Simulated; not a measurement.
# Is ScNiAu in the AlB2 type a stable metal?

The plan: relax ScNiAu in the AlB2 type, check its phonons, and, if the lattice is stable, compute its Eliashberg function and ρ(T).

Method: DFT PBEsol, scalar-relativistic, plane waves, PAW; PAW set soft_1.

The structure was built from a prototype and need not be the compound's stable phase.

## (1) Set-up

Symmetry: P-6m2, No. 187, hexagonal system. The conventional cell has a = 3.875 Å, b = 3.875 Å, c = 4.069 Å, α = 90.00°, β = 90.00°, γ = 120.00°. Sc has 6 Ni at 3.02 Å and 6 Au at 3.02 Å nearest. Au has 3 Ni at 2.24 Å and 6 Sc at 3.02 Å nearest. Ni has 3 Au at 2.24 Å and 6 Sc at 3.02 Å nearest. Farther neighbours are not listed.

## (2) Rough relaxation

The start is far from rest, so a relaxation with loose thresholds does the first part.

input.yaml

```yaml
crystal:
  lattice:
    - [3.8751, 0.0, 0.0]
    - [-1.93755, 3.35593, 0.0]
    - [0.0, 0.0, 4.06885]
  atoms:
    - { symbol: Sc, position: [0.0, 0.0, 0.0] }
    - { symbol: Au, position: [0.33333333, 0.66666667, 0.5] }
    - { symbol: Ni, position: [0.66666667, 0.33333333, 0.5] }
kpoints:
  mp_grid: { grid: [6, 6, 6] }
hamiltonian:
  xc: pbesol
  pseudopotentials: { kind: paw, paw: { folder: soft_1 }, xc_functional: pbe }
scf:
  occupations: { method: gaussian, width: 0.1 }
output:
  forces: true
  stress: true
  eigenvalues: true
relax:
  adjacent_minimum: "off"
  f_tol: 0.05
  max_steps: 80
  cell: { stress_tol: 0.5 }
```

Started as:

```
$ dft run input.yaml --threads 4 --pin off --max-ram 12288MiB --backend cpu --events-out ev --progress --plain --runs-dir out
```

Numbers of over 12 decimals in the logs are rounded to 6 here.

Log:

```text
The last accepted step is kept in <dir> (removed where the run ends without a failure and the disk answers)
Engine: dft, aarch64-unknown-linux-gnu
Pseudopotentials: kind: paw
Pseudopotential: Sc, paw, valence charge 11, recommended cutoff 420 eV (normal), soft_1/Sc.paw
Pseudopotential: Au, paw, valence charge 19, recommended cutoff 420 eV (normal), soft_1/Au.paw
Pseudopotential: Ni, paw, valence charge 18, recommended cutoff 420 eV (normal), soft_1/Ni.paw
Functional definition: PBEsol
  exchange = pbesol_x
  correlation = pbesol_c
Crystal: 3 atoms, lattice volume = 52.914 Å³
Basis set: ecut = 420 eV, 1033 PW (Γ), exchange–correlation on 54×54×60 points (8 copies of the dense FFT grid, shifted against one another)
Bands: 29, of which v1, the nominal top of the filled ones, is band 24 counted from 1 (23 counted from 0)
Symmetry: 12 space group operations
Space group: P-6m2 (ITA 187), of the structure as read, at distance tolerance 3.8e-5 Å
k-points: 28 of 216 (time reversal used)
Non-local potential: Sc, projectors of the file, l = 0: 3, l = 1: 2, l = 2: 3, l = 3: 1
Non-local potential: Au, projectors of the file, l = 0: 3, l = 1: 2, l = 2: 2, l = 3: 1
Non-local potential: Ni, projectors of the file, l = 0: 3, l = 1: 2, l = 2: 3, l = 3: 1
PAW form: soft (Blöchl's): semilocal exchange-correlation on the pseudo side does not see the compensation charge
PAW frozen core: Sc, regenerated for the run's functional, and the local potential with it (the file was generated under x = pbe(κ = 0.804, μ = 0.219515), c = pbe(β = 0.066725))
PAW frozen core: Au, regenerated for the run's functional, and the local potential with it (the file was generated under x = pbe(κ = 0.804, μ = 0.219515), c = pbe(β = 0.066725))
PAW frozen core: Ni, regenerated for the run's functional, and the local potential with it (the file was generated under x = pbe(κ = 0.804, μ = 0.219515), c = pbe(β = 0.066725))
PAW one-centre angular grid: Sc, 590 points (default); XC on 64 Gauss nodes
PAW one-centre angular grid: Au, 590 points (default); XC on 64 Gauss nodes
PAW one-centre angular grid: Ni, 590 points (default); XC on 64 Gauss nodes
Initial density: superposition of atomic densities (chi_scale 0.1, normalization cell, long waves kept (reshape's long-wave potential 0.00 eV rms))
Initial wavefunctions: pseudopotential atomic-orbital guess
Functional: x = pbesol(κ = 0.804, μ = 0.123457), c = pbesol(β = 0.046)
SCF iter   1: F=—  HF=-20938.922149 eV  |F-HF|=—  |Δ(HF+E_count)|=         —  Δρ=3.82e-1  dr2=1.15e2  ethr=3.10e-3  ⟨swp⟩=5.1  Hψ=2780  notcnv=0
preconditioner: auto → Kerker (q_TF=auto, 2.684 Å⁻¹)  [metal: Δε(μ)=0.018 eV  Ē_g=4.927 eV  σ=0.100 eV  W_gap=0.10  n_scr=20 (ndim 8)  ℏωp=25.0 eV  f_vac=0.000  D(μ)=3.92/eV (n_scr^D=52)]
SCF iter   2: F=—  HF=-20930.013549 eV  |F-HF|=—  |Δ(HF+E_count)|=    8.91e0  Δρ=2.28e-1  dr2=4.18e1  ethr=3.10e-3  ⟨swp⟩=3.7  Hψ=2071  notcnv=0  defer=5
SCF iter   3: F=—  HF=-20926.745974 eV  |F-HF|=—  |Δ(HF+E_count)|=    3.27e0  Δρ=1.00e-1  dr2=1.07e1  ethr=3.10e-3  ⟨swp⟩=2.6  Hψ=1853  notcnv=0  defer=3
SCF iter   4: F=—  HF=-20925.634887 eV  |F-HF|=—  |Δ(HF+E_count)|=    1.11e0  Δρ=5.02e-2  dr2=2.20e0  ethr=3.10e-3  ⟨swp⟩=2.8  Hψ=1359  notcnv=0  defer=4
SCF iter   5: F=—  HF=-20925.358768 eV  |F-HF|=—  |Δ(HF+E_count)|=   2.76e-1  Δρ=1.33e-2  dr2=5.94e-2  ethr=3.10e-3  ⟨swp⟩=2.1  Hψ=1157  notcnv=0  defer=6
SCF iter   6: F=—  HF=-20925.366773 eV  |F-HF|=—  |Δ(HF+E_count)|=   8.00e-3  Δρ=4.30e-3  dr2=1.40e-2  ethr=1.24e-4  ⟨swp⟩=2.1  Hψ=1497  notcnv=0  defer=6
SCF iter   7: F=—  HF=-20925.364673 eV  |F-HF|=—  |Δ(HF+E_count)|=   2.10e-3  Δρ=5.04e-3  dr2=1.50e-2  ethr=2.92e-5  ⟨swp⟩=2.1  Hψ=984  notcnv=0  defer=6
SCF iter   8: F=—  HF=-20925.363679 eV  |F-HF|=—  |Δ(HF+E_count)|=   9.94e-4  Δρ=1.33e-3  dr2=1.41e-3  ethr=2.92e-5  ⟨swp⟩=1.0  Hψ=807  notcnv=0  defer=6
SCF iter   9: F=—  HF=-20925.363577 eV  |F-HF|=—  |Δ(HF+E_count)|=   1.02e-4  Δρ=2.44e-4  dr2=3.09e-5  ethr=2.93e-6  ⟨swp⟩=1.9  Hψ=921  notcnv=0  defer=6
SCF iter  10: F=—  HF=-20925.363561 eV  |F-HF|=—  |Δ(HF+E_count)|=   1.55e-5  Δρ=1.13e-4  dr2=4.72e-6  ethr=6.44e-8  ⟨swp⟩=2.0  Hψ=1356  notcnv=0  defer=6
SCF iter  11: F=—  HF=-20925.363561 eV  |F-HF|=—  |Δ(HF+E_count)|=   2.79e-7  Δρ=2.65e-5  dr2=3.33e-7  ethr=9.83e-9  ⟨swp⟩=1.7  Hψ=890  notcnv=0  defer=6
SCF iter  12: F=-20925.363561 eV  HF=-20925.363561 eV  |F-HF|=4.65e-8  |Δ(HF+E_count)|=   2.59e-8  Δρ=1.01e-5  dr2=6.41e-8  ethr=2.08e-10  ⟨swp⟩=5.6  Hψ=2934  notcnv=0
SCF 1 converged in 12 iterations: F = -20925.363561 eV  dr2 = 6.41e-8
  greatest PAW one-centre occupation: 1.001 electrons in one spin orbital (limit 2), on the Ni atom at site 2 (counted from 0), in its partial waves of l = 1
relax step   1: F+E_penalty+E_count = -20925.36356066 eV  Δ(F+E_penalty+E_count) = +0.000e0 eV  max|allowed force component| = 1.228e-16 eV/Å  Δτ_max = 0.0000 Å  P = +9.833 GPa  Ω = 52.914 Å³  (12 SCF iters, dr2 threshold 1.00e-7 eV, accepted)
Crystal: 3 atoms, lattice volume = 53.937 Å³
Basis set: ecut = 420 eV, 1057 PW (Γ), exchange–correlation on 54×54×60 points (8 copies of the dense FFT grid, shifted against one another)
Initial density: handed on by an earlier stage of this run
Initial wavefunctions: those handed on with the density
iter 1 solved again at ethr=1.17e-4 eV; its pass at ethr=3.10e-3 eV (dr2=5.59e-2 eV) is discarded
SCF iter   1: F=—  HF=-20925.904956 eV  |F-HF|=—  |Δ(HF+E_count)|=         —  Δρ=8.28e-3  dr2=5.59e-2  ethr=1.17e-4  ⟨swp⟩=2.0  Hψ=4818  notcnv=0
preconditioner: auto → Kerker (q_TF=auto, 2.676 Å⁻¹)  [metal: Δε(μ)=0.010 eV  Ē_g=5.123 eV  σ=0.100 eV  W_gap=0.06  n_scr=20 (ndim 8)  ℏωp=24.8 eV  f_vac=0.000  D(μ)=2.57/eV (n_scr^D=20)]
SCF iter   2: F=—  HF=-20925.894872 eV  |F-HF|=—  |Δ(HF+E_count)|=   1.01e-2  Δρ=4.56e-3  dr2=1.85e-2  ethr=1.17e-4  ⟨swp⟩=1.5  Hψ=981  notcnv=0
SCF iter   3: F=—  HF=-20925.890153 eV  |F-HF|=—  |Δ(HF+E_count)|=   4.72e-3  Δρ=1.54e-3  dr2=1.46e-3  ethr=3.85e-5  ⟨swp⟩=2.0  Hψ=1134  notcnv=0
SCF iter   4: F=—  HF=-20925.889828 eV  |F-HF|=—  |Δ(HF+E_count)|=   3.25e-4  Δρ=9.25e-4  dr2=4.60e-4  ethr=3.03e-6  ⟨swp⟩=2.0  Hψ=1329  notcnv=0
SCF iter   5: F=—  HF=-20925.889744 eV  |F-HF|=—  |Δ(HF+E_count)|=   8.37e-5  Δρ=1.86e-4  dr2=3.85e-5  ethr=9.59e-7  ⟨swp⟩=1.8  Hψ=936  notcnv=0
SCF iter   6: F=—  HF=-20925.889714 eV  |F-HF|=—  |Δ(HF+E_count)|=   3.04e-5  Δρ=6.64e-5  dr2=2.59e-6  ethr=8.03e-8  ⟨swp⟩=2.0  Hψ=1384  notcnv=0
SCF iter   7: F=—  HF=-20925.889714 eV  |F-HF|=—  |Δ(HF+E_count)|=   5.06e-7  Δρ=3.73e-5  dr2=6.41e-7  ethr=5.39e-9  ⟨swp⟩=2.0  Hψ=1316  notcnv=0
[...]
SCF iter   4: F=—  HF=-20926.147511 eV  |F-HF|=—  |Δ(HF+E_count)|=   6.89e-5  Δρ=2.86e-4  dr2=6.03e-5  ethr=8.34e-7  ⟨swp⟩=2.3  Hψ=1451  notcnv=0
SCF iter   5: F=—  HF=-20926.147506 eV  |F-HF|=—  |Δ(HF+E_count)|=   4.55e-6  Δρ=1.21e-4  dr2=1.26e-5  ethr=1.26e-7  ⟨swp⟩=2.1  Hψ=1213  notcnv=0
SCF iter   6: F=—  HF=-20926.147504 eV  |F-HF|=—  |Δ(HF+E_count)|=   2.64e-6  Δρ=5.89e-5  dr2=1.38e-6  ethr=2.62e-8  ⟨swp⟩=2.0  Hψ=1199  notcnv=0
SCF iter   7: F=-20926.147504 eV  HF=-20926.147504 eV  |F-HF|=1.46e-8  |Δ(HF+E_count)|=   1.48e-7  Δρ=1.18e-5  dr2=7.73e-8  ethr=6.25e-10  ⟨swp⟩=6.9  Hψ=4068  notcnv=0
SCF 3 converged in 7 iterations: F = -20926.147504 eV  dr2 = 7.73e-8
relax step   3: F+E_penalty+E_count = -20926.14750370 eV  Δ(F+E_penalty+E_count) = -2.578e-1 eV  max|allowed force component| = 6.091e-17 eV/Å  Δτ_max = 0.0000 Å  P = +0.703 GPa  Ω = 52.905 Å³  energy of the carried Pulay correction = -1.749e-4 eV  (7 SCF iters, dr2 threshold 3.00e-7 eV, accepted)
[...]
relax step   4: F+E_penalty+E_count = -20926.31456183 eV  Δ(F+E_penalty+E_count) = -1.671e-1 eV  max|allowed force component| = 5.397e-17 eV/Å  Δτ_max = 0.0000 Å  P = +0.783 GPa  Ω = 51.593 Å³  energy of the carried Pulay correction = +9.967e-5 eV  (7 SCF iters, dr2 threshold 3.00e-7 eV, accepted)
[...]
relax step   5: F+E_penalty+E_count = -20926.46486440 eV  Δ(F+E_penalty+E_count) = -1.503e-1 eV  max|allowed force component| = 5.397e-17 eV/Å  Δτ_max = 0.0000 Å  P = +0.563 GPa  Ω = 50.358 Å³  energy of the carried Pulay correction = +3.608e-4 eV  (7 SCF iters, dr2 threshold 3.00e-7 eV, accepted)
[...]
relax step   6: F+E_penalty+E_count = -20926.52888068 eV  Δ(F+E_penalty+E_count) = -6.402e-2 eV  max|allowed force component| = 2.853e-17 eV/Å  Δτ_max = 0.0000 Å  P = +0.821 GPa  Ω = 48.994 Å³  energy of the carried Pulay correction = +6.683e-4 eV  (7 SCF iters, dr2 threshold 3.00e-7 eV, accepted)
[...]
relax step   7: F+E_penalty+E_count = -20926.52952624 eV  Δ(F+E_penalty+E_count) = -6.456e-4 eV  max|allowed force component| = 1.156e-17 eV/Å  Δτ_max = 0.0000 Å  P = +0.152 GPa  Ω = 49.217 Å³  energy of the carried Pulay correction = +6.042e-4 eV  (6 SCF iters, dr2 threshold 3.00e-7 eV, accepted)
[...]
relax step   8: F+E_penalty+E_count = -20926.53689911 eV  Δ(F+E_penalty+E_count) = -7.373e-3 eV  max|allowed force component| = 1.542e-17 eV/Å  Δτ_max = 0.0000 Å  P = +0.495 GPa  Ω = 49.217 Å³  stress off target by 7.24e-1 GPa  SCF on the basis re-selected at this cell (its energy is not comparable with the rows above)  (7 SCF iters)
[...]
relax step   9: F+E_penalty+E_count = -20926.53741943 eV  Δ(F+E_penalty+E_count) = -5.203e-4 eV  max|allowed force component| = 4.163e-17 eV/Å  Δτ_max = 0.0000 Å  P = +0.039 GPa  Ω = 49.312 Å³  energy of the carried Pulay correction = -2.637e-5 eV  (6 SCF iters, dr2 threshold 3.00e-7 eV, accepted)
iter 1 solved again at ethr=3.66e-8 eV; its pass at ethr=3.10e-3 eV (dr2=1.76e-5 eV) is discarded
SCF iter   1: F=—  HF=-20926.537454 eV  |F-HF|=—  |Δ(HF+E_count)|=         —  Δρ=1.17e-5  dr2=5.44e-8  ethr=3.66e-8  ⟨swp⟩=3.0  Hψ=5154  notcnv=0
preconditioner: auto → Kerker (q_TF=auto, 2.716 Å⁻¹)  [metal: Δε(μ)=0.073 eV  Ē_g=10.230 eV  σ=0.100 eV  W_gap=0.38  n_scr=20 (ndim 8)  ℏωp=29.0 eV  f_vac=0.000  D(μ)=2.96/eV (n_scr^D=26)]
SCF iter   2: F=—  HF=-20926.537448 eV  |F-HF|=—  |Δ(HF+E_count)|=   5.75e-6  Δρ=6.39e-6  dr2=2.26e-8  ethr=1.13e-10  ⟨swp⟩=2.1  Hψ=1155  notcnv=0
iter 3 did not close the SCF: its close was put off for the readings that it lacked (scf_convergence_deferred on its scf_iter line)
SCF iter   3: F=-20926.537448 eV  HF=-20926.537448 eV  |F-HF|=1.12e-9  |Δ(HF+E_count)|=   3.74e-9  Δρ=1.22e-6  dr2=1.61e-9  ethr=4.70e-11  ⟨swp⟩=2.0  Hψ=898  notcnv=0
iter 4 did not close the SCF: its close was put off for the readings that it lacked (scf_convergence_deferred on its scf_iter line)
SCF iter   4: F=-20926.537448 eV  HF=-20926.537448 eV  |F-HF|=9.46e-11  |Δ(HF+E_count)|=  4.11e-10  Δρ=6.41e-7  dr2=1.29e-10  ethr=3.35e-12  ⟨swp⟩=2.0  Hψ=1092  notcnv=0
iter 5 did not close the SCF: its close was put off for the readings that it lacked (scf_convergence_deferred on its scf_iter line)
SCF iter   5: F=-20926.537448 eV  HF=-20926.537448 eV  |F-HF|=3.64e-12  |Δ(HF+E_count)|=  7.28e-12  Δρ=1.75e-7  dr2=7.75e-12  ethr=1.00e-12  ⟨swp⟩=1.0  Hψ=812  notcnv=0
SCF iter   6: F=-20926.537448 eV  HF=-20926.537448 eV  |F-HF|=7.28e-12  |Δ(HF+E_count)|=  7.28e-12  Δρ=6.13e-8  dr2=1.47e-12  ethr=1.00e-12  ⟨swp⟩=2.0  Hψ=1831  notcnv=0
SCF 10 converged in 6 iterations: F = -20926.537448 eV  dr2 = 1.47e-12
relax step  10: F+E_penalty+E_count = -20926.53744783 eV  Δ(F+E_penalty+E_count) = -2.840e-5 eV  max|allowed force component| = 3.547e-17 eV/Å  Δτ_max = 0.0000 Å  P = +0.039 GPa  Ω = 49.312 Å³  stress off target by 6.56e-2 GPa  SCF on the basis re-selected at this cell (its energy is not comparable with the rows above)  (6 SCF iters)
basis re-selected at this cell: Δ(F+E_penalty+E_count) = -2.840e-5 eV, ΔP = -0.000 GPa vs the last step (what re-selecting the basis moved, of the pressure what is left beyond the Pulay correction that the steps carried, after the strain that the cell walked since its last selection, with what the two solves' SCF thresholds leave and, on support functions, any second-order correction that the steps lacked; it is no m [...]
SCF converged after 6 iterations
Free energy (F): -20926.537448 eV
Harris-Foulkes:  -20926.537448 eV  (|F-HF|=7.28e-12)
Internal energy: -20926.522636 eV  (E = F + TS)
E sigma→0 (E₀):  -20926.530042 eV
Entropy (-TS):   -0.014812 eV (-4.937 meV/atom)
Fermi energy:    15.679231 eV
--- Per-component energies (eV) ---
  E_band       = -730.364594
  E_kinetic    = 1126.367787
  E_local      = -6154.142967  (includes V_loc(G=0)·N_el)
  E_nonlocal   = 128.751155
  E_hartree    = 2926.659370
  E_xc         = -412.382885
  E_vxc        = -512.870368  (∫ρ·V_xc dr)
  E_paw        = -12181.033632  (= ΣΔE_a)
  E_vpaw       = -1171.791619  (= ΣTr[D̂ρ^β])
  E_aug_tail   = 0.002586  (compensation charges beyond the density's cutoff)
  E_ewald      = -6361.379891
  E_core_change = 0.635841  (= ΣΔE_core)
  E_smearing   = -0.014812  (= −TS)
  E_closure    = -0.000000  (closes the sum)
  Σ components = -20926.537448   (vs F -20926.537448, Δ=0.00e0)
--- Forces (eV/Å), atoms counted from 1 ---
  atom   1  Sc     0.00000000    -0.00000000    -0.00000000
  atom   2  Au    -0.00000000    -0.00000000     0.00000000
  atom   3  Ni     0.00000000     0.00000000     0.00000000
  max |Σ_I F_I| component: 3.24e-17 eV/Å
--- Stress (GPa, compression-positive) ---
        0.065589       0.000000       0.000000
        0.000000       0.065589       0.000000
        0.000000       0.000000      -0.014862
  P = ⅓ Tr σ = 0.0388 GPa (0.388 kbar)
--- Band table (eV; the first three rows and the last of 28) ---
  k-point 0: bands = [... 20 lower, 13.8528, 14.7493, 14.7493, 15.9134, 15.9134, 16.2579, 18.7824, 18.7824, ... 1 higher]
  k-point 1: bands = [... 20 lower, 14.1008, 14.6067, 14.6067, 16.5709, 16.5709, 16.6633, 18.4796, 18.4796, ... 1 higher]
  k-point 2: bands = [... 20 lower, 14.4056, 14.4056, 14.6054, 16.5375, 17.7732, 17.7732, 18.0978, 18.0978, ... 1 higher]
  k-point 27: bands = [... 20 lower, 14.3816, 14.6222, 15.2961, 15.6190, 16.0549, 16.1548, 16.5452, 19.1152, ... 1 higher]
--- Relaxed structure (8 steps of the walk, 8 accepted, 2 SCFs on fresh bases) ---
  F+E_penalty+E_count = -20926.53744783 eV   max|allowed force component| = 3.547e-17 eV/Å   (the final SCF, on the basis selected at the relaxed cell)
  cell:  # Å, volume = 49.3120 Å³
    - [4.299091, 4.7072759013002216e-17, 0]
    - [-2.149545, 3.723122, 0]
    - [0, 0, 3.080836]
  atoms:
    - { symbol: Sc, position: [0, 0, 0] }
    - { symbol: Au, position: [0.333333, 0.666667, 0.5] }
    - { symbol: Ni, position: [0.666667, 0.333333, 0.5] }
```

Run time: 16 s. Hardware: 4 threads of Arm Neoverse V1, shared host; peak memory 0.43 GiB; 58 s of CPU time.

This run has no spin polarisation, although Ni can carry a moment.

Relaxation path:

```
step  energy less that of the first step (eV)  largest force component (eV/Å)  pressure (GPa)  volume (Å³)
   1                                   0.0000                          0.0000            9.83        52.91
   2                                  -0.5262                          0.0000            1.90        53.94
   3                                  -0.7839                          0.0000            0.70        52.91
   4                                  -0.9510                          0.0000            0.78        51.59
   5                                  -1.1013                          0.0000            0.56        50.36
   6                                  -1.1653                          0.0000            0.82        48.99
   7                                  -1.1660                          0.0000            0.15        49.22
  8*                                  -1.1733                          0.0000            0.49        49.22
   9                                  -1.1739                          0.0000            0.04        49.31
 10*                                  -1.1739                          0.0000            0.04        49.31
```

Relaxation steps marked * repeat the geometry before them on a plane-wave basis chosen anew for their cell, so energy and pressure can jump there.

Forces are held to the 12 operations that the run works with; a distortion that breaks them can't arise in this run.

```
     cell as run  before  after   change
           a (Å)   3.875  4.299  +10.9 %
           b (Å)   3.875  4.299  +10.9 %
           c (Å)   4.069  3.081  -24.3 %
volume (Å³/atom)   17.64  16.44   -6.8 %
```

The relaxed structure:

```xyz
3
Lattice="4.2991 0.0000 0.0000 -2.1495 3.7231 0.0000 0.0000 0.0000 3.0808" Properties=species:S:1:pos:R:3 pbc="T T T"
Sc    0.0000    0.0000    0.0000
Au    0.0000    2.4821    1.5404
Ni    2.1495    1.2410    1.5404
```

This step gave:

```yaml
pressure: 0.03877 GPa
volume_per_atom: 16.44 Å³/atom
metallic_on_mesh: yes
gap_on_the_k_mesh: 0 eV
```

The largest force is now zero by symmetry and the largest stress component 0.066 GPa.

## (3) Relaxation

The structure is brought to rest under this functional.

input.yaml, the sections that differ from step 2:

```yaml
crystal:
  lattice:
    - [4.2990908088, 0.0, 0.0]
    - [-2.1495454044, 3.7231218536, 0.0]
    - [0.0, 0.0, 3.0808363522]
  atoms:
    - { symbol: Sc, position: [0.0, 0.0, 0.0] }
    - { symbol: Au, position: [0.3333333333, 0.6666666667, 0.5] }
    - { symbol: Ni, position: [0.6666666667, 0.3333333333, 0.5] }
kpoints:
  mp_grid: { grid: [9, 9, 10] }
relax:
  adjacent_minimum: "off"
  f_tol: 0.005
  max_steps: 80
  cell: { stress_tol: 0.05 }
# hamiltonian, scf, output: as in step 2
```

Log:

```text
[the first part of the log is left out]
  E_paw        = -12181.038470  (= ΣΔE_a)
  E_vpaw       = -1171.783987  (= ΣTr[D̂ρ^β])
  E_aug_tail   = 0.002595  (compensation charges beyond the density's cutoff)
  E_ewald      = -6369.867165
  E_core_change = 0.635841  (= ΣΔE_core)
  E_smearing   = -0.013289  (= −TS)
  E_closure    = 0.000000  (closes the sum)
  Σ components = -20926.533871   (vs F -20926.533871, Δ=0.00e0)
[...]
--- Stress (GPa, compression-positive) ---
       -0.000817       0.000000       0.000000
        0.000000      -0.000817       0.000000
        0.000000       0.000000       0.001605
  P = ⅓ Tr σ = -0.0000 GPa (-0.000 kbar)
--- Band table (eV; the first three rows and the last of 72) ---
[...]
--- Relaxed structure (4 steps of the walk, 4 accepted, 1 SCFs on fresh bases) ---
[...]
cell:  # Å, volume = 49.1826 Å³
    - [4.305027, 0.0, 0.0]
    - [-2.152513, 3.728263, 0.0]
    - [0.0, 0.0, 3.064284]
  atoms:
    - { symbol: Sc, position: [0, 0, 0.0] }
    - { symbol: Au, position: [0.333333, 0.666667, 0.500000] }
    - { symbol: Ni, position: [0.666667, 0.333333, 0.500000] }
```

Run time: 16 s. Hardware: 4 threads; peak memory 0.49 GiB; 61 s of CPU time.

Relaxation path:

```
step  energy less that of the first step (eV)  largest force component (eV/Å)  pressure (GPa)  volume (Å³)
   1                                   0.0000                          0.0000           -0.10        49.31
   2                                  -0.0004                          0.0000            0.28        49.08
   3                                  -0.0004                          0.0000           -0.15        49.22
   4                                  -0.0005                          0.0000            0.00        49.18
   5                                  -0.0005                          0.0000            0.00        49.18
```

The log counts 1 steps on a newly chosen plane-wave basis, not all of them marked here; energy and pressure can jump at such steps.

```
conventional cell, symmetrised  before  after  change
                         a (Å)   4.299  4.305  +0.1 %
                         b (Å)   4.299  4.305  +0.1 %
                         c (Å)   3.081  3.064  -0.5 %
              volume (Å³/atom)   16.44  16.39  -0.3 %
```

Final coordinates:

```xyz
3
Lattice="4.3050 0.0000 0.0000 -2.1525 3.7283 0.0000 0.0000 0.0000 3.0643" Properties=species:S:1:pos:R:3 pbc="T T T"
Sc    0.0000    0.0000    0.0000
Au    0.0000    2.4855    1.5321
Ni    2.1525    1.2428    1.5321
```

Numbers from this step:

| Quantity | Value |
| --- | --- |
| pressure | -9.83e-6 GPa |
| volume per atom | 16.39 Å³/atom |

The largest force is now zero by symmetry and the largest stress component 0.0016 GPa.

(Part 1 of 3 ends here.)

[Logs are printed without paths, hosts, clocks, repeated set-up lines and the standing remarks that a program may print on its own settings, such as how far it seeks lower states.]

[Hosts, paths, dates, database ids (printed as entryN), source tags and the programs' standing remarks are cut or masked in the printed files.]
